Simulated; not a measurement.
# Simulated STM of W(100)-c(2x2)-Se, hollow site, part 2 of 3

Wanted: filled- and empty-state images of W(100)-c(2x2)-Se, hollow site.

Plane-wave DFT, PBEsol, built-in PAW (the session's first sound run).

So far, work function, upper face (eV): step 2 (relaxation) 4.10.

## 3. Images and spectra

This step: plane-wave DFT, PBEsol, built-in PAW; Tersoff-Hamann images.

In the Tersoff-Hamann model the current follows the density of the states between the Fermi level and the bias, at the tip's place. That density is a faint tail, so the mesh is dense, empty bands are added and converged tightly, and narrow windows give the spectrum.

File input.yaml:

```yaml
crystal:
  lattice:
    - [4.4689148571, 0.0, 0.0]
    - [0.0, 4.4689148571, 0.0]
    - [0.0, 0.0, 25.1304408303]
  atoms:
    - { symbol: W, position: [0.0, 0.0, 0.3382352127] }
    - { symbol: W, position: [0.5, 0.5, 0.3382352127] }
    - { symbol: W, position: [0.0, 0.5, 0.4011071699] }
    - { symbol: W, position: [0.5, 0.0, 0.4011071699] }
    - { symbol: W, position: [0.0, 0.0, 0.4626725707] }
    - { symbol: W, position: [0.5, 0.5, 0.4626725707] }
    - { symbol: W, position: [0.0, 0.5, 0.5266238441] }
    - { symbol: W, position: [0.5, 0.0, 0.5245866246] }
    - { symbol: W, position: [0.0, 0.0, 0.5846534089] }
    - { symbol: W, position: [0.5, 0.5, 0.5846534089] }
    - { symbol: Se, position: [0.5, 0.0, 0.6398790251] }
kpoints:
  mp_grid: { grid: [14, 14, 1] }
hamiltonian:
  xc: pbesol
scf:
  occupations: { method: fermi_dirac, width: 0.05 }
  convergence: { dr2_threshold: 1.0e-09 }
  n_extra_bands: 23
efield:
  axis: 3
  dipole_correction: true
  ramp_position: 0.97
  ramp_width: 0.06
output:
  band_densities:
    - { e_range: [-0.1, 0] }
    - { e_range: [-0.5, 0] }
    - { e_range: [-1.0, 0] }
    - { e_range: [0, 0.1] }
    - { e_range: [0, 0.5] }
    - { e_range: [0, 1.0] }
    - { e_range: [-2.0, -1.8] }
    - { e_range: [-1.8, -1.6] }
    - { e_range: [-1.6, -1.4] }
    - { e_range: [-1.4, -1.2] }
    - { e_range: [-1.2, -1.0] }
    - { e_range: [-1.0, -0.8] }
    - { e_range: [-0.8, -0.6] }
    - { e_range: [-0.6, -0.4] }
    - { e_range: [-0.4, -0.2] }
    - { e_range: [-0.2, 0.0] }
    - { e_range: [0.0, 0.2] }
    - { e_range: [0.2, 0.4] }
    - { e_range: [0.4, 0.6] }
    - { e_range: [0.6, 0.8] }
    - { e_range: [0.8, 1.0] }
    - { e_range: [1.0, 1.2] }
    - { e_range: [1.2, 1.4] }
    - { e_range: [1.4, 1.6] }
    - { e_range: [1.6, 1.8] }
    - { e_range: [1.8, 2.0] }
  band_residual_tolerance: 0.0001
  dos: { projected: true, e_range: [-5, 4] }
  write_potential: true
  write_density: true
  volumetric_format: npy
```

Command:

```bash
dft run input.yaml --threads 4 --pin off --max-ram 6144MiB --backend cpu --events-out ev --progress --plain --runs-dir out
```

Numbers of over 12 decimals in the logs are rounded to 6 here.

Output:

```text
[...]
Crystal: 11 atoms, lattice volume = 501.885 Å³
Basis set: ecut = 420 eV, 9915 PW (Γ)
Bands: 101, of which v1, the nominal top of the filled ones, is band 78 counted from 1 (77 counted from 0)
Symmetry: 8 space group operations
[...]
k-points: 36 of 196
[...]
SCF iter   1: F=—  HF=-107982.281400 eV  |F-HF|=—  |Δ(HF+E_count)|=         —  Δρ=6.69e-3  dr2=6.65e-1  ethr=1.77e-3  p=0.046 e·Å  D=1.64e-2 V/Å  ΔV_dip=-0.41 eV  dr2_dipole=4.66e-2  V_vac-E_F(+/−)=4.04/4.45 eV  ⟨swp⟩=8.9  Hψ=16695  notcnv=0  defer=187
[...]
SCF iter  12: F=-107982.217172 eV  HF=-107982.217172 eV  |F-HF|=1.89e-10  |Δ(HF+E_count)|=  4.66e-10  Δρ=8.08e-8  dr2=8.48e-11  ethr=1.00e-12  p=0.039 e·Å  D=1.39e-2 V/Å  ΔV_dip=-0.35 eV  dr2_dipole=3.21e-12  V_vac-E_F(+/−)=4.07/4.42 eV  ⟨swp⟩=18.6  Hψ=14700  notcnv=0
SCF 1 converged in 12 iterations: F = -107982.217172 eV  dr2 = 8.48e-11
[...]
NSCF: frozen V_eff on 3 k-points
efield: sawtooth ramp at fractional position 0.9700 (kept from the solve that this one continues, or follows in the run), width 0.0600; the density the first Hamiltonian is built on has a dipole p = 0.039 e·Å; the dipole correction subtracts the counter field D = 1.39e-2 V/Å, which shifts the + side's vacuum level by -0.35 eV against the − side's; the planar-averaged density in the ramp window peaks in size at 3.9e-6 e/Å³
[...]
SCF converged after 12 iterations
Free energy (F): -107982.217172 eV
[...]
Internal energy: -107982.128396 eV  (E = F + TS)
E sigma→0 (E₀):  -107982.172784 eV
Entropy (-TS):   -0.088775 eV (-8.070 meV/atom)
Fermi energy:    4.883088 eV
Dipole field:    D = 0.013890 V/Å  (p = 0.038525 e·Å, saw-weighted, corrected)
Work function:   Φ+ = 4.0712 eV   Φ− = 4.4202 eV
[...]
--- Band table (eV; the first three rows and the last of 36) ---
  k-point 0: bands = [... 74 lower, 4.4868, 4.6332, 4.8939, 4.9085, 4.9085, 5.4186, 6.1679, 6.4342, ... 19 higher]
  k-point 1: bands = [... 74 lower, 4.4462, 4.5158, 4.7640, 5.0093, 5.1858, 5.4436, 6.1052, 6.1598, ... 19 higher]
  k-point 2: bands = [... 74 lower, 4.3173, 4.5145, 4.7330, 5.1839, 5.2904, 5.6405, 5.8887, 6.0486, ... 19 higher]
  k-point 35: bands = [... 74 lower, 4.2639, 4.5589, 4.6617, 4.8373, 4.8373, 4.8745, 5.6731, 5.7405, ... 19 higher]
--- Band densities, each state counted as filled ---
  window                                       electrons  max residual (eV)  cut levels
  e_range: [-0.1, 0]                            1.173469             4.9e-6           0
  e_range: [-0.5, 0]                            4.989796             4.9e-6           0
  e_range: [-1, 0]                              9.877551             4.9e-6           0
  e_range: [0, 0.1]                             1.051020             9.8e-6           0
  e_range: [0, 0.5]                             4.622449             2.6e-5           0
  e_range: [0, 1]                               8.928571             3.1e-5           0
  e_range: [-2, -1.8]                           2.408163             2.2e-6           0
  e_range: [-1.8, -1.6]                         2.020408             2.0e-6           0
  e_range: [-1.6, -1.4]                         2.224490             2.3e-6           0
  e_range: [-1.4, -1.2]                         1.153061             1.9e-6           0
  e_range: [-1.2, -1]                           1.397959             2.0e-6           0
  e_range: [-1, -0.8]                           1.795918             2.0e-6           0
  e_range: [-0.8, -0.6]                         2.153061             2.6e-6           0
  e_range: [-0.6, -0.4]                         1.816327             2.9e-6           0
  e_range: [-0.4, -0.2]                         1.571429             3.0e-6           0
  e_range: [-0.2, 0]                            2.540816             4.9e-6           0
  e_range: [0, 0.2]                             1.948980             1.6e-5           0
  e_range: [0.2, 0.4]                           1.938776             2.6e-5           0
  e_range: [0.4, 0.6]                           1.479592             3.1e-5           0
  e_range: [0.6, 0.8]                           1.806122             2.5e-5           0
  e_range: [0.8, 1]                             1.755102             3.0e-5           0
  e_range: [1, 1.2]                             1.877551             3.4e-5           0
  e_range: [1.2, 1.4]                           2.275510             3.0e-5           0
  e_range: [1.4, 1.6]                           2.663265             3.0e-5           0
  e_range: [1.6, 1.8]                           2.561224             2.7e-5           0
  e_range: [1.8, 2]                             2.765306             1.9e-5           0
```

The job ended after 85 s (4 threads of Intel Xeon Platinum 8259CL at 2.50GHz (Skylake/Cascade Lake), shared host; peak memory 2.5 GiB).

This step gave:

```yaml
energy_at_zero_smearing: -107982.1728 eV
work_function_upper_face: 4.071 eV
work_function_lower_face: 4.420 eV
dipole_along_the_normal: 0.03852 e·Å
decay_constant_at_minus_0p1_v: 1.240 Å⁻¹
decay_constant_at_minus_0p5_v: 1.257 Å⁻¹
decay_constant_at_minus_1_v: 1.274 Å⁻¹
decay_constant_at_plus_0p1_v: 1.234 Å⁻¹
decay_constant_at_plus_0p5_v: 1.135 Å⁻¹
decay_constant_at_plus_1_v: 1.080 Å⁻¹
step_between_the_vacuum_levels: -0.3491 eV
```

Tip height over the top atom over a1 and a2. Constant current at the density 1.217e-05 e/Å^3, sample bias +0.1 V.

Values in Å, 12 rows by 16 columns, each cell a mean:
```
2.80 2.85 2.96 3.09 3.20 3.29 3.36 3.39 3.40 3.38 3.33 3.25 3.15 3.03 2.91 2.82
2.72 2.78 2.89 3.02 3.14 3.23 3.30 3.34 3.34 3.32 3.27 3.19 3.08 2.96 2.83 2.74
2.56 2.62 2.74 2.88 3.01 3.11 3.18 3.22 3.23 3.21 3.15 3.07 2.95 2.81 2.68 2.58
2.34 2.41 2.54 2.70 2.84 2.95 3.03 3.07 3.08 3.06 3.00 2.91 2.78 2.63 2.47 2.36
2.04 2.13 2.31 2.49 2.65 2.78 2.86 2.91 2.92 2.89 2.82 2.72 2.58 2.41 2.22 2.07
1.82 1.95 2.17 2.38 2.55 2.68 2.76 2.81 2.82 2.79 2.73 2.62 2.47 2.28 2.06 1.87
1.89 2.01 2.21 2.41 2.58 2.70 2.79 2.84 2.85 2.82 2.76 2.65 2.51 2.32 2.11 1.93
2.16 2.24 2.39 2.57 2.72 2.84 2.92 2.97 2.98 2.95 2.89 2.79 2.65 2.49 2.32 2.19
2.44 2.50 2.63 2.78 2.91 3.02 3.10 3.14 3.15 3.12 3.07 2.98 2.85 2.71 2.57 2.46
2.63 2.69 2.80 2.94 3.06 3.16 3.23 3.27 3.28 3.26 3.20 3.12 3.01 2.88 2.75 2.65
2.76 2.82 2.92 3.05 3.17 3.26 3.33 3.37 3.37 3.35 3.30 3.22 3.12 2.99 2.87 2.78
2.81 2.87 2.97 3.10 3.21 3.30 3.37 3.40 3.41 3.39 3.34 3.26 3.16 3.04 2.92 2.83
```
Columns: a1 from 0 to 0.967; rows upwards: a2 from 0 to 0.967.

Tip height over the top atom over a1 and a2. Constant current at the density 3.758e-05 e/Å^3, sample bias -0.5 V.

Values in Å, 12 rows by 16 columns, each cell a mean:
```
2.74 2.81 2.94 3.08 3.20 3.29 3.36 3.40 3.41 3.38 3.33 3.25 3.14 3.01 2.87 2.76
2.67 2.74 2.87 3.01 3.14 3.23 3.30 3.34 3.35 3.32 3.27 3.19 3.08 2.95 2.81 2.70
2.55 2.62 2.74 2.88 3.01 3.11 3.18 3.22 3.23 3.21 3.15 3.07 2.95 2.82 2.68 2.58
2.42 2.47 2.58 2.72 2.84 2.95 3.02 3.06 3.07 3.05 2.99 2.90 2.79 2.65 2.53 2.44
2.28 2.33 2.42 2.54 2.65 2.76 2.83 2.87 2.88 2.85 2.80 2.71 2.60 2.48 2.37 2.30
2.22 2.26 2.34 2.44 2.55 2.64 2.71 2.75 2.76 2.74 2.68 2.60 2.50 2.39 2.29 2.23
2.24 2.28 2.36 2.47 2.58 2.67 2.75 2.79 2.80 2.77 2.72 2.63 2.53 2.42 2.32 2.25
2.33 2.38 2.48 2.60 2.72 2.83 2.90 2.94 2.95 2.93 2.87 2.78 2.67 2.54 2.43 2.35
2.47 2.53 2.65 2.79 2.92 3.02 3.09 3.13 3.14 3.12 3.06 2.98 2.86 2.72 2.59 2.50
2.60 2.67 2.80 2.94 3.06 3.16 3.23 3.27 3.28 3.26 3.20 3.12 3.01 2.87 2.73 2.63
2.70 2.77 2.90 3.04 3.17 3.26 3.33 3.37 3.38 3.36 3.30 3.22 3.11 2.98 2.84 2.73
2.75 2.82 2.95 3.09 3.21 3.31 3.37 3.41 3.42 3.39 3.34 3.26 3.16 3.02 2.88 2.77
```
Columns: a1 from 0 to 0.967; rows upwards: a2 from 0 to 0.967.

Tip height over the top atom over a1 and a2. Constant current at the density 4.980e-05 e/Å^3, sample bias -1 V.

Ten even steps from '0' (2.31 Å) to '9' (3.42 Å), each cell a mean:
```
334456678899999999999887665443
334456677889999999998877665443
333455677888999999988877655433
223345567778888888887776554332
222334556677888888877665543322
112233455666777777766655433221
111223344556666666665544332211
001112233445555555554433221110
000011223334444444443332211000
000001122233344444333222110000
000001112233333333333221110000
000001122233334443333222110000
000011222334444444443322211000
000112233444555555544433221100
111122344555666666655544322111
112233445566777777766554433221
222334556677788888777665543322
223345566778888888887766554332
333445667788899999888776654433
334455677889999999998877655443
334456678889999999998887665443
334456678899999999999887665443
```
Columns: a1 from 0 to 0.967; rows upwards: a2 from 0 to 0.967.

Tip height over the top atom over a1 and a2. Constant current at the density 3.066e-07 e/Å^3, sample bias -1 V.

Ten even steps from '0' (4.51 Å) to '9' (5.28 Å), each cell a mean:
```
555566778899999999999887766555
555566778889999999998887766555
445556677888999999988877665554
444455667788889998888776655444
334445566778888888887766554443
233344556677777777777665544333
222234455666677777666655443222
111223344556666666665544332211
001122334455555555555443322110
000112233444555555544433221100
000011233344455555444333211000
000012233444555555544433221000
000112234445555555554443221100
111123344555666666655544332111
222233445566667776666554433222
223344556667777777776665544332
333445566777888888877766554433
444455667788888888888776655444
444556677888999999988877665544
455566778889999999998887766555
555566778899999999999887766555
555566778899999999999887766555
```
Columns: a1 from 0 to 0.967; rows upwards: a2 from 0 to 0.967.

Density over a1 and a2. Constant height 5 Å over the top atom, sample bias -1 V.

Ten even steps from '_' (1.04 × 1e-7 e/Å³) to '@' (6.41 × 1e-7 e/Å³), each cell a mean:
```
::::::----==++++**####%%@@@@@@@@@@@@@@%%####**++++==----::::
::::::----====++****##%%%%@@@@@@@@@@%%%%##****++====----::::
::::::::----==++++**####%%%%%%%%%%%%%%####**++++==----::::::
....::::::----==++++****##############****++++==----::::::..
......::::::----====++++**************++++====----::::::....
..........::::----====++++++++++++++++++====----::::........
______......::::::----==================----::::::......____
________......::::::--------======--------::::::......______
____________......::::::--------------::::::......__________
____________........::::::::::::::::::::::........__________
______________......::::::::::::::::::::::......____________
______________......::::::::::::::::::::::......____________
____________......::::::::----------::::::::......__________
__________......::::::------------------::::::......________
______......::::::------==============------::::::......____
..........::::------====++++++++++++++====------::::........
........::::----====++++**************++++====----::::......
....::::::----====++****##############****++====----::::::..
::::::::----====++****####%%%%%%%%%%####****++====----::::::
::::::----====++****##%%%%%%@@@@@@%%%%%%##****++====----::::
::::::----====++**####%%@@@@@@@@@@@@@@%%####**++====----::::
::::------==++++**##%%%%@@@@@@@@@@@@@@%%%%##**++++==------::
```
Columns: a1 from 0 to 0.967; rows upwards: a2 from 0 to 0.967.

The local density of states 4 A over the top atom by energy, zero at the Fermi level; values in e/(Å³ eV):

```
energy (eV)  mean over the cell  over Se (atom 11)  over W (atom 9)
      -1.90              7.0e-7             1.7e-6           4.2e-7
      -1.70              6.5e-7             1.5e-6           4.6e-7
      -1.50              9.3e-7             1.7e-6           7.6e-7
      -1.30              3.9e-7             9.1e-7           2.6e-7
      -1.10              7.6e-7             1.0e-6           7.8e-7
      -0.90              1.4e-6             3.0e-6           1.1e-6
      -0.70              1.5e-6             4.3e-6           8.0e-7
      -0.50              2.4e-6             6.9e-6           1.4e-6
      -0.30              3.3e-6             7.7e-6           2.2e-6
      -0.10              1.1e-5             2.7e-5           7.8e-6
      -0.05              9.0e-6             2.2e-5           7.3e-6
       0.05              9.9e-6             2.5e-5           7.5e-6
       0.10              1.3e-5             2.9e-5           1.0e-5
       0.30              2.1e-5             4.5e-5           1.7e-5
       0.50              1.2e-5             2.4e-5           9.7e-6
       0.70              1.3e-5             2.8e-5           9.9e-6
       0.90              1.0e-5             2.4e-5           7.4e-6
       1.10              1.6e-5             3.3e-5           1.4e-5
       1.30              1.7e-5             3.1e-5           1.5e-5
       1.50              4.5e-5             7.5e-5           4.2e-5
       1.70              2.7e-4             3.4e-4           2.7e-4
       1.90              1.3e-4             1.6e-4           1.3e-4
```

States from 0 to 0.1 eV. Planar mean of the window's density against height over the top atom:

```
height over the top atom (Å)  planar mean of the window's density (e/Å³)
                        1.50                                      5.4e-4
                        1.75                                      2.9e-4
                        2.00                                      1.6e-4
                        2.25                                      8.2e-5
                        2.50                                      4.3e-5
                        2.75                                      2.3e-5
                        3.00                                      1.2e-5
                        3.25                                      6.5e-6
                        3.50                                      3.4e-6
                        3.75                                      1.8e-6
                        4.00                                      9.9e-7
                        4.25                                      5.4e-7
                        4.50                                      2.9e-7
                        4.75                                      1.6e-7
                        5.00                                      8.8e-8
                        5.25                                      4.9e-8
                        5.50                                      2.7e-8
                        5.75                                      1.5e-8
                        6.00                                      8.5e-9
                        6.25                                      4.7e-9
                        6.50                                      2.6e-9
                        6.75                                      1.4e-9
                        7.00                                     7.8e-10
                        7.25                                     4.0e-10
```

Projected DOS per atom over height of the atomic layer and energy from the Fermi level. Layers: W2 W2 W2 W2 W2 Se from below.

Ten even steps from '_' (0.13 states/eV) to '@' (2.49 states/eV), each cell a mean:
```
--%%==%%**__
--==****++..
::--++====__
--======--__
##======::__
++::--::--__
==..--..--__
==..::..--__
##......++..
%%....__--__
##::__::==__
--..__..==__
--::::::::__
==--------__
++--==----__
++++======..
--++==**==::
..++++##==..
..::::::....
==++--::....
::--::....--
__::--::--@@
```
Columns: height of the atomic layer (Å) from 8.5 to 16.1 (not evenly spaced); rows upwards: energy from the Fermi level (eV) from -4.97 to 3.36.

Band density in the ca plane at fractional y = 0.000, with atoms of W and Se within 0.2 Å of it.

Values in units of 1e-2 Å⁻³, 7 rows by 16 columns, each cell a mean:
```
2.0 3.5 0.4 0.5 1.2 0.2 1.0 2.4 0.9 0.2 0.0 0.0 0.0 0.0 0.0 0.0
1.2 1.7 0.3 0.3 0.7 0.3 0.6 1.4 0.4 0.2 0.1 0.0 0.0 0.0 0.0 0.0
0.3 0.4 0.5 0.4 0.2 0.4 0.4 0.3 0.3 0.6 0.1 0.0 0.0 0.0 0.0 0.0
0.1 0.1 0.4 0.4 0.1 0.5 0.4 0.1 0.1 0.8 0.2 0.0 0.0 0.0 0.0 0.0
0.5 0.6 0.4 0.3 0.3 0.4 0.5 0.4 0.3 0.5 0.1 0.0 0.0 0.0 0.0 0.0
1.6 2.7 0.4 0.4 1.0 0.3 0.7 2.1 0.6 0.2 0.0 0.0 0.0 0.0 0.0 0.0
1.7 3.0 0.3 0.4 1.0 0.2 1.1 2.0 1.0 0.2 0.0 0.0 0.0 0.0 0.0 0.0
```
Columns run along c (16.0 Å, from fractional 0.29 to 0.93 of the cell), rows up along a (4.5 Å). Atoms in or near the plane, at fractional coordinates: W at (0.34, 0.00), W at (0.40, 0.50), W at (0.46, 0.00), W at (0.52, 0.50), W at (0.58, 0.00), Se at (0.64, 0.50).

Band density in the ca plane at fractional y = 0.000, with atoms of W and Se within 0.2 Å of it.

Ten even steps from '0' (-0.01 Å⁻³) to '9' (0.18 Å⁻³), each cell a mean:
```
25779510012222100134443110000000000000000000
35788410012222100135652110000000000000000000
23444211011111111123321110000000000000000000
11222211111111111111111111100000000000000000
11111111210011122111001111210000000000000000
11111011210011221211001001211000000000000000
11111111210011222111001001210000000000000000
11111111111011112111101111110000000000000000
12222211111111111122211111100000000000000000
24566310011221100124432110000000000000000000
36889510012222100135553110000000000000000000
24667410012122100134332110000000000000000000
```
Columns run along c (16.0 Å, from fractional 0.29 to 0.93 of the cell), rows up along a (4.5 Å). Atoms in or near the plane, at fractional coordinates: W at (0.34, 0.00), W at (0.40, 0.50), W at (0.46, 0.00), W at (0.52, 0.50), W at (0.58, 0.00), Se at (0.64, 0.50).

(Part 2 of 3 ends here.)

[Logs are printed without paths, hosts, clocks, repeated set-up lines and the standing remarks that a program may print on its own settings, such as how far it seeks lower states.]

[Hosts, paths, dates, database ids (printed as entryN), source tags and the programs' standing remarks are cut or masked in the printed files.]
